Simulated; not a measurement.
# 1T-SnBr2 bilayer (AA) in a perpendicular field, part 2 of 2

What dipole does a perpendicular field induce in the 1T-SnBr2 bilayer (AA), and does the gap follow? A positive field points along +c.

Plane-wave DFT, PBE-D3(BJ), built-in PAW (the session's first sound run).

So far, gap on the k-mesh (eV): step 2 (relaxation) 2.07; step 3 (single point, field 0, start network) 2.07; step 4 (atoms held, field 0.1 V/Å) 2.02; step 5 (single point, field -0.1 V/Å) 2.02; step 9 (field on, atoms free, field 0.1 V/Å) 2.03.

### Step 10. Field on, atoms free, field -0.1 V/Å

The opposite sign, again from the field-free geometry; the difference of the two cancels what relaxes without a field.

Input file input.yaml:

```yaml
crystal:
  lattice:
    - [4.3080181595, 0.0, 0.0]
    - [-2.1540090797, 3.7308531661, 0.0]
    - [0.0, 0.0, 27.7574060698]
  atoms:
    - { symbol: Br, position: [0.6666666667, 0.3333333333, 0.32423779] }
    - { symbol: Sn, position: [0.0, 0.0, 0.385198842] }
    - { symbol: Br, position: [0.3333333333, 0.6666666667, 0.44597162] }
    - { symbol: Br, position: [0.6666666667, 0.3333333333, 0.55402838] }
    - { symbol: Sn, position: [0.0, 0.0, 0.614801158] }
    - { symbol: Br, position: [0.3333333333, 0.6666666667, 0.67576221] }
kpoints:
  mp_grid: { grid: [12, 12, 1] }
hamiltonian:
  xc: pbe
  dispersion: d3bj
scf:
  occupations: { method: fermi_dirac, width: 0.05 }
  convergence: { dr2_threshold: 1.0e-10 }
efield:
  axis: 3
  dipole_correction: true
  ramp_position: 0.9604
  ramp_width: 0.0793
  amplitude: -0.1
relax:
  f_tol: 0.001
  max_steps: 60
output:
  write_potential: true
  write_density: true
  volumetric_format: npy
```

Started as:

```console
dft run input.yaml --threads 4 --pin off --max-ram 12288MiB --backend cpu --events-out ev --progress --plain --runs-dir out
```

It took 16 s on 4 threads of Intel Xeon Platinum 8488C (Sapphire Rapids), shared host; peak memory 0.82 GiB.

Step by step:

| step | energy less that of the first step (eV) | largest force component (eV/Å) |
| --- | --- | --- |
| 1 | 0.0000 | 0.0430 |
| 2 | -0.0003 | 0.0095 |
| 3 | -0.0003 | 0.0000 |

The run keeps the 6 symmetry operations that it works with, so distortions that break them were not tested.

The relaxed structure:

```xyz
6
Lattice="4.3080 0.0000 0.0000 -2.1540 3.7309 0.0000 0.0000 0.0000 27.7574" Properties=species:S:1:pos:R:3
Br    2.1540    1.2436    9.0034
Sn    0.0000    0.0000   10.6888
Br    0.0000    2.4872   12.3816
Br    2.1540    1.2436   15.3797
Sn    0.0000    0.0000   17.0602
Br    0.0000    2.4872   18.7585
```

This step gave:

```
dipole along the normal : -0.09149 e·Å
```

The relaxation took 3 steps and lowered the energy by 2.7e-4 eV; the largest force on the free atoms ends at 2.4e-5 eV/Å.

The dipole is -0.0915 e·Å, and the gap on the mesh 2.033 eV.

### Step 11. Response, atoms relaxed

This step: plane-wave DFT, PBE-D3(BJ), built-in PAW; response to a field along the normal, atoms relaxed.

The same analysis on the two relaxed runs holds the ionic part too; their mesh is coarser, so small differences from the held value can come from that.

This step gave:

| Item | Value |
| --- | --- |
| equivalent conductor thickness p/(ε₀AE) | 10.30 Å |
| distance between the outer atoms | 9.755 Å |

The dipole of the cell by applied field:

| applied field (V/Å) | dipole of the cell (e·Å) |
| --- | --- |
| -0.1000 | -0.0915 |
| 0.1000 | 0.0915 |

The local field over applied field oscillates, so the rows of the table below give means over windows of 1 Å about each position, cut where the curve ends. Its maxima inside the range that stand out by 2 % of the span (Å: value): 9.7: 0.226, 11.7: 0.216, 13.0: 0.547, 14.7: 0.547, 16.0: 0.216, 18.1: 0.226. Its minima: 9.3: 0.127, 10.7: -0.368, 12.1: 0.118, 13.9: 0.355, 15.6: 0.118, 17.1: -0.367, 18.5: 0.127.

Local field over the applied field, running mean. From the potentials at -0.1 and 0.1 V/Å; running mean over 2.5 Å. Local field over applied field against z; means over each step:

| z (Å) | local field over applied field |
| --- | --- |
| 5 | 0.997 |
| 6 | 0.970 |
| 7 | 0.775 |
| 8 | 0.659 |
| 9 | 0.285 |
| 10 | -0.00748 |
| 11 | -0.222 |
| 12 | 0.173 |
| 13 | 0.459 |
| 14 | 0.388 |
| 15 | 0.400 |
| 16 | 0.129 |
| 17 | -0.297 |
| 18 | 0.102 |
| 19 | 0.400 |
| 20 | 0.667 |
| 21 | 0.840 |
| 22 | 0.983 |
| 23 | 0.998 |

Electrons, planar mean, per unit field. Table of induced electron density by z:

z (Å), induced electron density (e/Å³ per V/Å) and a bar from the least value:
```
      4.5     0.0000 #############
      5.0     0.0000 #############
      5.5     0.0000 #############
      6.0     0.0001 #############
      6.5     0.0003 #############
      7.0     0.0010 #############
      7.5     0.0030 ##############
      8.0     0.0078 ################
      8.5     0.0063 ###############
      9.0     0.0002 #############
      9.5    -0.0085 ##########
     10.0    -0.0295 ####
     10.5    -0.0419 
     11.0     0.0536 ##############################
     11.5     0.0219 ####################
     12.0     0.0048 ###############
     12.5    -0.0007 #############
     13.0    -0.0075 ###########
     13.5    -0.0047 ############
     14.0     0.0014 ##############
     14.5     0.0075 ################
     15.0     0.0035 ##############
     15.5    -0.0008 #############
     16.0    -0.0118 #########
     16.5    -0.0397 #
     17.0    -0.0159 ########
     17.5     0.0510 #############################
     18.0     0.0169 ##################
     18.5     0.0023 ##############
     19.0    -0.0019 #############
     19.5    -0.0095 ##########
     20.0    -0.0052 ############
     20.5    -0.0018 #############
     21.0    -0.0006 #############
     21.5    -0.0002 #############
     22.0    -0.0001 #############
     22.5     0.0000 #############
     23.0     0.0000 #############
```

The induced dipole is that of a conductor 10.30 Å thick.

### Step 12. With spin-orbit coupling, k-mesh 12×12×1

This step: plane-wave DFT, PBE, fully relativistic PAW with spin-orbit coupling.

Heavy atoms split their bands by spin-orbit coupling, so this run uses fully relativistic files and two-component states.

input.yaml, the sections that differ from step 10:

```yaml
kpoints:
  mp_grid: { grid: [12, 12, 1] }
  band_path: { path: [[0, 0, 0], [0.12, 0, 0]], npoints: 24 }
hamiltonian:
  xc: pbe
  pseudopotentials: { kind: paw_fr }
magnetization:
  noncollinear: true
  spin_orbit: true
scf:
  occupations: { method: fermi_dirac, width: 0.05 }
  convergence: { dr2_threshold: 1.0e-09 }
efield:
  axis: 3
  dipole_correction: true
  ramp_position: 0.97
  ramp_width: 0.06
  amplitude: 0
# crystal, output: as in step 10
# relax: removed
```

Run time: 77 s. Hardware: 4 threads; peak memory 2.9 GiB; 5 min of CPU time.

Numbers from this step:

- gap on the k-mesh: 2.010 eV
- dipole along the normal: 1.07e-5 e·Å
- gap along the path: 2.178 eV
- smallest direct gap along the path: 2.234 eV
- ionisation energy, upper face: 6.337 eV
- electron affinity, upper face: 4.326 eV
- gap, the smaller of path and mesh: 2.010 eV

The electronic bands at the labelled points (eV, zero at the Fermi level of the run, which the smearing sets inside the gap):

| point | band 53 | band 54 | band 55 | band 56 | band 57 | band 58 | band 59 | band 60 |
| --- | --- | --- | --- | --- | --- | --- | --- | --- |
| Γ | -1.83 | -1.83 | -1.29 | -1.29 | 0.94 | 0.94 | 1.10 | 1.10 |
| halfway | -1.70 | -1.70 | -1.27 | -1.27 | 1.06 | 1.06 | 1.19 | 1.19 |
| end | -1.46 | -1.46 | -1.24 | -1.24 | 1.33 | 1.33 | 1.44 | 1.44 |

The gap is 2.01 eV, with the valence edge 6.34 eV and the conduction edge 4.33 eV under the upper vacuum level.

### Step 13. With spin-orbit coupling, k-mesh 12×12×1, field 0.1 V/Å

The same in a field along the normal.

input.yaml, as its differences from that of step 12:

```diff
@@ -27,5 +27,5 @@
   dipole_correction: true
-  ramp_position: 0.97
-  ramp_width: 0.06
-  amplitude: 0
+  ramp_position: 0.9604
+  ramp_width: 0.0793
+  amplitude: 0.1
 output:
```

Elapsed: 71 s, on 4 threads; peak memory 2.9 GiB.

Numbers from this step:

```yaml
gap_on_the_k_mesh: 1.956 eV
dipole_along_the_normal: 0.08622 e·Å
gap_along_the_path: 2.123 eV
smallest_direct_gap_along_the_path: 2.193 eV
gap_the_smaller_of_path_and_mesh: 1.956 eV
```

The dipole is 0.0862 e·Å, and the gap 1.956 eV.

### Step 14. Varying the input

This step: plane-wave DFT, PBE-D3(BJ), built-in PAW.

An input spoilt on purpose, to show how the run answers: it repeats the earlier run at 0.1 V/Å with kpoints.mp_grid.grid from [18, 18, 1] to [0, 18, 1], and scf.max_iter set to 50.

input.yaml, the sections that differ from step 13:

```yaml
kpoints:
  mp_grid: { grid: [0, 18, 1] }
  band_path:
    path: [[0, 0, 0], [0.5, 0, 0], [0.33333333, 0.33333333, 0], [0, 0, 0]]
    npoints: 16
hamiltonian:
  xc: pbe
  dispersion: d3bj
scf:
  occupations: { method: fermi_dirac, width: 0.05 }
  convergence: { dr2_threshold: 1.0e-10 }
  max_iter: 50
# crystal, efield, output: as in step 13
# magnetization: removed
```

Wall time 0.06 s (4 threads); peak memory 0.1 GiB.

The program refused the input before any cycle.

The program's message: “Error: invalid value for `kpoints.mp_grid.grid`: each dimension must be in 1..=255”

The fault put into the input: a zero in the mesh.

### Step 15. Varying the input

This step: plane-wave DFT, PBE-D3(BJ), built-in PAW, but for the change named below.

Another changed input: it repeats the earlier run at 0.1 V/Å with basis.ecutwfc to 600 eV, scf.mixing.algorithm to msr1, scf.mixing.beta to 0.05, scf.mixing.ndim to 2 and hamiltonian.xc from pbe to lda.

input.yaml, as its differences from that of step 14:

```diff
@@ -13,3 +13,3 @@
 kpoints:
-  mp_grid: { grid: [0, 18, 1] }
+  mp_grid: { grid: [18, 18, 1] }
   band_path:
@@ -18,3 +18,3 @@
 hamiltonian:
-  xc: pbe
+  xc: lda
   dispersion: d3bj
@@ -23,3 +23,3 @@
   convergence: { dr2_threshold: 1.0e-10 }
-  max_iter: 50
+  mixing: { algorithm: msr1, beta: 0.05, ndim: 2 }
 efield:
@@ -34 +34,3 @@
   volumetric_format: npy
+basis:
+  ecutwfc: "600 eV"
```

Run time: 41 s. Hardware: 4 threads; peak memory 1.6 GiB.

This step gave:

- gap on the k-mesh: 1.860 eV
- dipole along the normal: 0.08669 e·Å
- gap along the path: 1.860 eV
- smallest direct gap along the path: 2.118 eV
- gap, the smaller of path and mesh: 1.860 eV

Electronic bands along the path, in eV, zero at the Fermi level of the run, which the smearing sets inside the gap:

| point | band 25 | band 26 | band 27 | band 28 | band 29 | band 30 | band 31 | band 32 |
| --- | --- | --- | --- | --- | --- | --- | --- | --- |
| Γ | -2.44 | -2.44 | -1.85 | -1.26 | 0.86 | 1.09 | 2.42 | 2.42 |
| halfway | -2.40 | -2.39 | -1.38 | -1.10 | 1.59 | 1.90 | 2.60 | 2.80 |
| M | -2.58 | -2.47 | -1.66 | -1.46 | 1.75 | 1.95 | 3.00 | 3.15 |
| halfway | -2.58 | -2.46 | -1.38 | -1.22 | 2.20 | 2.35 | 2.85 | 3.02 |
| K | -2.51 | -2.49 | -1.31 | -1.00 | 2.54 | 2.55 | 2.93 | 2.94 |
| halfway | -2.56 | -2.34 | -1.24 | -1.09 | 2.10 | 2.19 | 2.35 | 2.52 |
| Γ | -2.44 | -2.44 | -1.85 | -1.26 | 0.86 | 1.09 | 2.42 | 2.42 |

| quantity | this run | earlier run | difference |
| --- | --- | --- | --- |
| dipole along the normal (e·Å) | 0.08669 | 0.08609 | 6.0e-4 |
| gap along the path (eV) | 1.860 | 2.017 | -0.16 |
| smallest direct gap along the path (eV) | 2.118 | 2.271 | -0.15 |
| gap on the k-mesh (eV) | 1.860 | 2.017 | -0.16 |

What moves beyond 0.01 in its unit (for the dipole 0.5 % and 5e-5 e·Å): gap along the path (-0.158 eV), gap on the k-mesh (-0.158 eV), smallest direct gap along the path (-0.153 eV) and dipole along the normal (+0.000598 e·Å).

### Step 16. Results

```
gap without field                             : 2.07 eV
ionisation energy, upper face                 : 6.35 eV
electron affinity, upper face                 : 4.28 eV
equivalent conductor thickness, atoms held    : 9.69 Å
equivalent conductor thickness, atoms relaxed : 10.3 Å
```

In words: The induced dipole equals that of a perfect conductor 9.69 Å thick, while the outer atoms lie 9.76 Å apart; an out-of-plane ε follows only once a thickness t is chosen, by 1 − 1/ε = 9.69 Å / t. The gap goes from 2.07 eV to 1.48 eV at 0.5 V/Å. Letting the atoms follow the field adds 0.61 Å to the equivalent conductor thickness: the ionic part of the response. With the field reversed the gap is 1.77 eV at -0.3 V/Å. Semilocal functionals give gaps that are too small, and excitons are not included. The field series itself is without spin-orbit coupling.

[Logs are printed without paths, hosts, clocks, repeated set-up lines and the standing remarks that a program may print on its own settings, such as how far it seeks lower states.]

[Hosts, paths, dates, database ids (printed as entryN), source tags and the programs' standing remarks are cut or masked in the printed files.]

[Maps of the electrostatic potential energy from the program leave out the sawtooth potential of an applied field or a dipole correction, so their vacuum need not be flat; planar profiles and work functions include it.]
